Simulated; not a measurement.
## Dielectric function and optical constants of Li3SCl (model structure)

What colour and refractive index does Li3SCl (model structure) have at this level of theory? The cell was made here by substitution or stacking, whether or not such a phase is known. It was built so: All Br replaced by Cl and O replaced by S in the Pm-3m structure of Li3BrO.

Method: DFT, PBE, plane-wave PAW, default files, scalar-relativistic, independent-particle optical response without local fields.

## Step 1: Starting point

It takes space group Pm-3m (No. 221, cubic). Conventional cell: a = 4.190 Å, b = 4.190 Å, c = 4.190 Å, α = 90.00°, β = 90.00°, γ = 90.00°. Nearest to Cl lie 12 Li at 2.96 Å. Nearest to S lie 6 Li at 2.10 Å. Nearest to Li lie 2 S at 2.10 Å and 4 Cl at 2.96 Å and 8 Li at 2.96 Å. All Br replaced by Cl and O replaced by S in the Pm-3m structure of Li3BrO. Farther neighbours and most contacts between anions are not listed.

## Step 2: Relaxation

The structure was built or cut out here, so it is relaxed before any spectrum is computed.

This step: DFT, PBE, plane-wave PAW, default files, scalar-relativistic, relaxation.

input.yaml

```yaml
crystal:
  lattice:
    - [4.19048842, 0.0, 0.0]
    - [0.0, 4.19048842, 0.0]
    - [0.0, 0.0, 4.19048842]
  atoms:
    - { symbol: Cl, position: [0.5, 0.5, 0.5] }
    - { symbol: S, position: [0.0, 0.0, 0.0] }
    - { symbol: Li, position: [0.0, 0.0, 0.5] }
    - { symbol: Li, position: [0.0, 0.5, 0.0] }
    - { symbol: Li, position: [0.5, 0.0, 0.0] }
kpoints:
  mp_grid: { grid: [5, 5, 5] }
scf:
  occupations: { method: fermi_dirac, width: 0.05 }
hamiltonian:
  xc: pbe
  pseudopotentials: { kind: paw }
output:
  forces: true
  stress: true
relax:
  f_tol: 0.02
  max_steps: 50
  cell: {}
```

Launch:

```sh
dft run input.yaml --threads 4 --pin off --max-ram 8192MiB --backend cpu --events-out ev --progress --plain --runs-dir out
```

Numbers of over 12 decimals in the logs are rounded to 6 here.

The log of the run:

```text
Engine: dft, x86_64-unknown-linux-gnu
Pseudopotentials: kind: paw
Pseudopotential: Cl, paw, valence charge 7, recommended cutoff 420 eV (normal), Cl.paw
Pseudopotential: S, paw, valence charge 6, recommended cutoff 420 eV (normal), S.paw
Pseudopotential: Li, paw, valence charge 3, recommended cutoff 420 eV (normal), Li.paw
Functional definition: PBE
  parameter kappa = 0.804
  parameter beta = 0.066725
  exchange = pbe_x(kappa = kappa, mu = beta*pi^2/3)
  correlation = pbe_c(beta = beta)
Crystal: 5 atoms, lattice volume = 73.586 Å³
Basis set: ecut = 420 eV, 1419 PW (Γ), exchange–correlation on 60×60×60 points (8 copies of the dense FFT grid, shifted against one another)
Bands: 16, of which v1, the nominal top of the filled ones, is band 11 counted from 1 (10 counted from 0)
Symmetry: 48 space group operations
Space group: Pm-3m (ITA 221), of the structure as read, at distance tolerance 4.2e-5 Å
k-points: 10 of 125
Non-local potential: Cl, projectors of the file, l = 0: 2, l = 1: 2, l = 2: 2
Non-local potential: S, projectors of the file, l = 0: 2, l = 1: 2, l = 2: 2
Non-local potential: Li, projectors of the file, l = 0: 3, l = 1: 2, l = 2: 1
PAW form: soft (Blöchl's): semilocal exchange-correlation on the pseudo side does not see the compensation charge
PAW one-centre angular grid: Cl, 110 points (default); XC on 64 Gauss nodes
PAW one-centre angular grid: S, 110 points (default); XC on 64 Gauss nodes
PAW one-centre angular grid: Li, 110 points (default); XC on 64 Gauss nodes
Initial density: superposition of atomic densities (neutral atoms: chi_scale 0, normalization atom), corrected by the library's trained network
Initial wavefunctions: pseudopotential atomic-orbital guess
Functional: x = pbe(κ = 0.804, μ = 0.219515), c = pbe(β = 0.066725)
SCF iter   1: F=—  HF=-2601.717054 eV  |F-HF|=—  |Δ(HF+E_count)|=         —  Δρ=1.82e-3  dr2=6.36e-3  ethr=1.77e-3  ⟨swp⟩=5.5  Hψ=826  notcnv=0
preconditioner: auto → Resta (q_TF=auto, 2.231 Å⁻¹)  ε∞=3.2  [insulator: Δε(μ)=4.271 eV  Ē_g=11.578 eV  σ=0.050 eV  W_gap=1.00  n_scr=18 (ndim 8)  ℏωp=17.3 eV  f_vac=0.000  D(μ)=0.00/eV (n_scr^D=0)  ε∞_Penn≈3.2]
SCF iter   2: F=—  HF=-2601.714083 eV  |F-HF|=—  |Δ(HF+E_count)|=   2.97e-3  Δρ=5.81e-4  dr2=5.92e-4  ethr=2.89e-5  ⟨swp⟩=1.8  Hψ=268  notcnv=0
SCF iter   3: F=—  HF=-2601.713917 eV  |F-HF|=—  |Δ(HF+E_count)|=   1.65e-4  Δρ=2.93e-4  dr2=1.04e-4  ethr=2.69e-6  ⟨swp⟩=2.0  Hψ=174  notcnv=0
SCF iter   4: F=—  HF=-2601.713913 eV  |F-HF|=—  |Δ(HF+E_count)|=   4.71e-6  Δρ=6.35e-5  dr2=2.96e-6  ethr=4.71e-7  ⟨swp⟩=2.3  Hψ=208  notcnv=0
SCF iter   5: F=—  HF=-2601.714130 eV  |F-HF|=—  |Δ(HF+E_count)|=   2.17e-4  Δρ=1.55e-5  dr2=1.62e-7  ethr=1.35e-8  ⟨swp⟩=2.0  Hψ=260  notcnv=0
SCF iter   6: F=-2601.714130 eV  HF=-2601.714130 eV  |F-HF|=1.92e-9  |Δ(HF+E_count)|=   1.45e-7  Δρ=2.02e-6  dr2=2.59e-9  ethr=4.55e-10  ⟨swp⟩=4.0  Hψ=495  notcnv=0
SCF 1 converged in 6 iterations: F = -2601.714130 eV  dr2 = 2.59e-9
  greatest PAW one-centre occupation: 1.000 electrons in one spin orbital (limit 2), on the Li atom at site 2 (counted from 0), in its partial waves of l = 0
relax step   1: F+E_penalty+E_count = -2601.71412994 eV  Δ(F+E_penalty+E_count) = +0.000e0 eV  max|allowed force component| = 2.015e-30 eV/Å  Δτ_max = 0.0000 Å  P = +13.501 GPa  Ω = 73.586 Å³  (6 SCF iters, dr2 threshold 1.00e-7 eV, accepted)
Crystal: 5 atoms, lattice volume = 83.167 Å³
Basis set: ecut = 420 eV, 1647 PW (Γ), exchange–correlation on 60×60×60 points (8 copies of the dense FFT grid, shifted against one another)
Initial density: handed on by an earlier stage of this run
Initial wavefunctions: those handed on with the density
iter 1 solved again at ethr=9.89e-4 eV; its pass at ethr=3.10e-3 eV (dr2=2.18e-1 eV) is discarded
SCF iter   1: F=—  HF=-2602.354243 eV  |F-HF|=—  |Δ(HF+E_count)|=         —  Δρ=9.09e-3  dr2=2.16e-1  ethr=9.89e-4  ⟨swp⟩=1.0  Hψ=1024  notcnv=0
preconditioner: auto → Resta (q_TF=auto, 2.186 Å⁻¹)  ε∞=3.1  [insulator: Δε(μ)=4.286 eV  Ē_g=11.158 eV  σ=0.050 eV  W_gap=1.00  n_scr=18 (ndim 8)  ℏωp=16.3 eV  f_vac=0.000  D(μ)=0.00/eV (n_scr^D=0)  ε∞_Penn≈3.1]
SCF iter   2: F=—  HF=-2602.283091 eV  |F-HF|=—  |Δ(HF+E_count)|=   7.12e-2  Δρ=3.24e-3  dr2=2.79e-2  ethr=9.83e-4  ⟨swp⟩=2.1  Hψ=238  notcnv=0
SCF iter   3: F=—  HF=-2602.272890 eV  |F-HF|=—  |Δ(HF+E_count)|=   1.02e-2  Δρ=1.67e-3  dr2=4.06e-3  ethr=1.27e-4  ⟨swp⟩=2.1  Hψ=278  notcnv=0  defer=9
SCF iter   4: F=—  HF=-2602.272066 eV  |F-HF|=—  |Δ(HF+E_count)|=   8.23e-4  Δρ=2.72e-4  dr2=6.68e-5  ethr=1.85e-5  ⟨swp⟩=2.5  Hψ=211  notcnv=0  defer=9
SCF iter   5: F=—  HF=-2602.272398 eV  |F-HF|=—  |Δ(HF+E_count)|=   3.32e-4  Δρ=7.54e-5  dr2=4.54e-6  ethr=3.04e-7  ⟨swp⟩=2.0  Hψ=231  notcnv=0  defer=9
SCF iter   6: F=-2602.272403 eV  HF=-2602.272402 eV  |F-HF|=2.72e-7  |Δ(HF+E_count)|=   4.55e-6  Δρ=1.32e-5  dr2=1.49e-7  ethr=2.27e-9  ⟨swp⟩=4.3  Hψ=510  notcnv=0
SCF 2 converged in 6 iterations: F = -2602.272403 eV  dr2 = 1.49e-7
  greatest PAW one-centre occupation: 1.000 electrons in one spin orbital (limit 2), on the Li atom at site 3 (counted from 0), in its partial waves of l = 0
relax step   2: F+E_penalty+E_count = -2602.27240256 eV  Δ(F+E_penalty+E_count) = -5.583e-1 eV  max|allowed force component| = 6.689e-31 eV/Å  Δτ_max = 0.0000 Å  P = +5.852 GPa  Ω = 83.167 Å³  energy of the carried Pulay correction = -1.113e-4 eV  (6 SCF iters, dr2 threshold 5.00e-7 eV, accepted)
Crystal: 5 atoms, lattice volume = 92.342 Å³
Basis set: ecut = 420 eV, 1839 PW (Γ), exchange–correlation on 60×60×60 points (8 copies of the dense FFT grid, shifted against one another)
iter 1 solved again at ethr=6.23e-4 eV; its pass at ethr=3.10e-3 eV (dr2=1.37e-1 eV) is discarded
SCF iter   1: F=—  HF=-2602.522798 eV  |F-HF|=—  |Δ(HF+E_count)|=         —  Δρ=6.73e-3  dr2=1.37e-1  ethr=6.23e-4  ⟨swp⟩=1.0  Hψ=1040  notcnv=0
preconditioner: auto → Resta (q_TF=auto, 2.148 Å⁻¹)  ε∞=3.1  [insulator: Δε(μ)=4.203 eV  Ē_g=10.775 eV  σ=0.050 eV  W_gap=1.00  n_scr=18 (ndim 8)  ℏωp=15.5 eV  f_vac=0.000  D(μ)=0.00/eV (n_scr^D=0)  ε∞_Penn≈3.1]
SCF iter   2: F=—  HF=-2602.477828 eV  |F-HF|=—  |Δ(HF+E_count)|=   4.50e-2  Δρ=2.43e-3  dr2=1.77e-2  ethr=6.23e-4  ⟨swp⟩=2.3  Hψ=246  notcnv=0
SCF iter   3: F=—  HF=-2602.471494 eV  |F-HF|=—  |Δ(HF+E_count)|=   6.33e-3  Δρ=1.28e-3  dr2=2.97e-3  ethr=8.03e-5  ⟨swp⟩=2.0  Hψ=257  notcnv=0  defer=5
SCF iter   4: F=—  HF=-2602.470901 eV  |F-HF|=—  |Δ(HF+E_count)|=   5.93e-4  Δρ=2.21e-4  dr2=4.88e-5  ethr=1.35e-5  ⟨swp⟩=2.6  Hψ=215  notcnv=0  defer=5
SCF iter   5: F=—  HF=-2602.471186 eV  |F-HF|=—  |Δ(HF+E_count)|=   2.85e-4  Δρ=5.86e-5  dr2=3.30e-6  ethr=2.22e-7  ⟨swp⟩=2.0  Hψ=252  notcnv=0  defer=5
SCF iter   6: F=-2602.471192 eV  HF=-2602.471192 eV  |F-HF|=2.37e-7  |Δ(HF+E_count)|=   5.45e-6  Δρ=1.13e-5  dr2=1.00e-7  ethr=2.27e-9  ⟨swp⟩=4.5  Hψ=510  notcnv=0
SCF 3 converged in 6 iterations: F = -2602.471192 eV  dr2 = 1.00e-7
  greatest PAW one-centre occupation: 1.000 electrons in one spin orbital (limit 2), on the Li atom at site 4 (counted from 0), in its partial waves of l = 0
relax step   3: F+E_penalty+E_count = -2602.47119205 eV  Δ(F+E_penalty+E_count) = -1.988e-1 eV  max|allowed force component| = 9.014e-31 eV/Å  Δτ_max = 0.0000 Å  P = +1.445 GPa  Ω = 92.342 Å³  energy of the carried Pulay correction = -2.059e-4 eV  (6 SCF iters, dr2 threshold 5.00e-7 eV, accepted)
[...]
relax step   4: F+E_penalty+E_count = -2602.48912553 eV  Δ(F+E_penalty+E_count) = -1.793e-2 eV  max|allowed force component| = 1.336e-30 eV/Å  Δτ_max = 0.0000 Å  P = +0.252 GPa  Ω = 95.804 Å³  energy of the carried Pulay correction = -2.390e-4 eV  (6 SCF iters, dr2 threshold 5.00e-7 eV, accepted)
[...]
relax step   5: F+E_penalty+E_count = -2602.48975538 eV  Δ(F+E_penalty+E_count) = -6.298e-4 eV  max|allowed force component| = 1.740e-30 eV/Å  Δτ_max = 0.0000 Å  P = +0.004 GPa  Ω = 96.605 Å³  energy of the carried Pulay correction = -2.465e-4 eV  (5 SCF iters, dr2 threshold 1.59e-7 eV, accepted)
[...]
relax step   6: F+E_penalty+E_count = -2602.49228736 eV  Δ(F+E_penalty+E_count) = -2.532e-3 eV  max|allowed force component| = 1.715e-30 eV/Å  Δτ_max = 0.0000 Å  P = +0.059 GPa  Ω = 96.605 Å³  stress off target by 5.87e-2 GPa  SCF on the basis re-selected at this cell (its energy is not comparable with the rows above)  (7 SCF iters)
[...]
relax step   7: F+E_penalty+E_count = -2602.49232164 eV  Δ(F+E_penalty+E_count) = -3.428e-5 eV  max|allowed force component| = 9.475e-31 eV/Å  Δτ_max = 0.0000 Å  P = +0.002 GPa  Ω = 96.796 Å³  energy of the carried Pulay correction = -1.924e-6 eV  (5 SCF iters, dr2 threshold 8.60e-9 eV, accepted)
iter 1 solved again at ethr=3.80e-7 eV; its pass at ethr=3.10e-3 eV (dr2=8.36e-5 eV) is discarded
SCF iter   1: F=—  HF=-2602.492461 eV  |F-HF|=—  |Δ(HF+E_count)|=         —  Δρ=4.85e-6  dr2=1.48e-8  ethr=3.80e-7  ⟨swp⟩=3.0  Hψ=1238  notcnv=0
eigensolver tolerance schedule: the retry pair's looser diagonalisation over-reported the residual by 5650.02 of it (diagonalisation noise at 2.26 of the residual, at the tolerance the schedule requests for it); recorded, not acted on — ethr = c·dr2/N_el stays at c = 1.0e-1
preconditioner: auto → Resta (q_TF=auto, 2.131 Å⁻¹)  ε∞=3.1  [insulator: Δε(μ)=4.126 eV  Ē_g=10.544 eV  σ=0.050 eV  W_gap=1.00  n_scr=18 (ndim 8)  ℏωp=15.1 eV  f_vac=0.000  D(μ)=0.00/eV (n_scr^D=0)  ε∞_Penn≈3.1]
SCF iter   2: F=—  HF=-2602.492324 eV  |F-HF|=—  |Δ(HF+E_count)|=   1.37e-4  Δρ=2.52e-6  dr2=6.37e-9  ethr=6.73e-11  ⟨swp⟩=3.0  Hψ=368  notcnv=0
SCF iter   3: F=—  HF=-2602.492324 eV  |F-HF|=—  |Δ(HF+E_count)|=   1.12e-9  Δρ=1.60e-6  dr2=2.20e-9  ethr=2.90e-11  ⟨swp⟩=1.1  Hψ=166  notcnv=0
SCF iter   4: F=—  HF=-2602.492324 eV  |F-HF|=—  |Δ(HF+E_count)|=   1.68e-9  Δρ=5.11e-7  dr2=1.46e-10  ethr=1.00e-11  ⟨swp⟩=2.0  Hψ=230  notcnv=0
SCF iter   5: F=-2602.492324 eV  HF=-2602.492324 eV  |F-HF|=3.18e-12  |Δ(HF+E_count)|=  3.47e-10  Δρ=1.08e-7  dr2=1.47e-11  ethr=1.00e-12  ⟨swp⟩=4.1  Hψ=495  notcnv=0
SCF 8 converged in 5 iterations: F = -2602.492324 eV  dr2 = 1.47e-11
relax step   8: F+E_penalty+E_count = -2602.49232380 eV  Δ(F+E_penalty+E_count) = -2.153e-6 eV  max|allowed force component| = 1.439e-30 eV/Å  Δτ_max = 0.0000 Å  P = +0.002 GPa  Ω = 96.796 Å³  stress off target by 2.07e-3 GPa  SCF on the basis re-selected at this cell (its energy is not comparable with the rows above)  (5 SCF iters)
basis re-selected at this cell: Δ(F+E_penalty+E_count) = -2.153e-6 eV, ΔP = -0.000 GPa vs the last step (what re-selecting the basis moved, of the pressure what is left beyond the Pulay correction that the steps carried, after the strain that the cell walked since its last selection, with what the two solves' SCF thresholds leave and, on support functions, any second-order correction that the steps lacked; it is no m [...]
SCF converged after 5 iterations
Free energy (F): -2602.492324 eV
Harris-Foulkes:  -2602.492324 eV  (|F-HF|=3.18e-12)
Internal energy: -2602.492324 eV  (E = F + TS)
E sigma→0 (E₀):  -2602.492324 eV
Fermi energy:    2.906118 eV
--- Per-component energies (eV) ---
  E_band       = -306.388133
  E_kinetic    = 334.830001
  E_local      = -792.802625  (includes V_loc(G=0)·N_el)
  E_nonlocal   = -42.779711
  E_hartree    = 243.631271
  E_xc         = -237.987512
  E_vxc        = -252.877976  (∫ρ·V_xc dr)
  E_paw        = -1322.787272  (= ΣΔE_a)
  E_vpaw       = -40.020519  (= ΣTr[D̂ρ^β])
  E_aug_tail   = 0.000137  (compensation charges beyond the density's cutoff)
  E_ewald      = -784.596613
  E_smearing   = -0.000000  (= −TS)
  E_closure    = -0.000000  (closes the sum)
  Σ components = -2602.492324   (vs F -2602.492324, Δ=0.00e0)
--- Forces (eV/Å), atoms counted from 1 ---
  atom   1  Cl     0.00000000     0.00000000     0.00000000
  atom   2  S      0.00000000     0.00000000    -0.00000000
  atom   3  Li     0.00000000    -0.00000000    -0.00000000
  atom   4  Li    -0.00000000    -0.00000000    -0.00000000
  atom   5  Li    -0.00000000     0.00000000     0.00000000
  max |Σ_I F_I| component: 2.01e-30 eV/Å
--- Stress (GPa, compression-positive) ---
        0.002072      -0.000000      -0.000000
       -0.000000       0.002072      -0.000000
       -0.000000      -0.000000       0.002072
  P = ⅓ Tr σ = 0.0021 GPa (0.021 kbar)
--- Relaxed structure (6 steps of the walk, 6 accepted, 2 SCFs on fresh bases) ---
  F+E_penalty+E_count = -2602.49232380 eV   max|allowed force component| = 1.439e-30 eV/Å   (the final SCF, on the basis selected at the relaxed cell)
  cell:  # Å, volume = 96.7965 Å³
    - [4.591485, 0, 0]
    - [0, 4.591485, 0]
    - [0, 0, 4.591485]
  atoms:
    - { symbol: Cl, position: [0.5, 0.5, 0.5] }
    - { symbol: S, position: [0, 0, 0] }
    - { symbol: Li, position: [0, 0, 0.5] }
    - { symbol: Li, position: [0, 0.5, 0] }
    - { symbol: Li, position: [0.5, 0, 0] }
```

The job ended after 1.8 s (4 threads of Intel Xeon 6975P-C (Granite Rapids), shared host; peak memory 0.43 GiB; 5.1 s of CPU time).

Relaxation path:

| step | energy less that of the first step (eV) | largest force component (eV/Å) | pressure (GPa) | volume (Å³) |
| --- | --- | --- | --- | --- |
| 1 | 0.0000 | 0.0000 | 13.50 | 73.59 |
| 2 | -0.5583 | 0.0000 | 5.85 | 83.17 |
| 3 | -0.7571 | 0.0000 | 1.45 | 92.34 |
| 4 | -0.7750 | 0.0000 | 0.25 | 95.80 |
| 5 | -0.7756 | 0.0000 | 0.00 | 96.61 |
| 6* | -0.7782 | 0.0000 | 0.06 | 96.61 |
| 7 | -0.7782 | 0.0000 | 0.00 | 96.80 |
| 8* | -0.7782 | 0.0000 | 0.00 | 96.80 |

Relaxation steps marked * repeat the geometry before them on a plane-wave basis chosen anew for their cell, so energy and pressure can jump there.

Forces are held to the 48 operations that the run works with; a distortion that breaks them can't arise in this run.

| conventional cell, symmetrised | before | after | change |
| --- | --- | --- | --- |
| a (Å) | 4.190 | 4.591 | +9.6 % |
| b (Å) | 4.190 | 4.591 | +9.6 % |
| c (Å) | 4.190 | 4.591 | +9.6 % |
| volume (Å³/atom) | 14.72 | 19.36 | +31.5 % |

The relaxation ends with a pressure of 0.00 GPa.

(Continued in part 2 of 3.)

[Logs are printed without paths, hosts, clocks, repeated set-up lines and the standing remarks that a program may print on its own settings, such as how far it seeks lower states.]

[Hosts, paths, dates, database ids (printed as entryN), source tags and the programs' standing remarks are cut or masked in the printed files.]
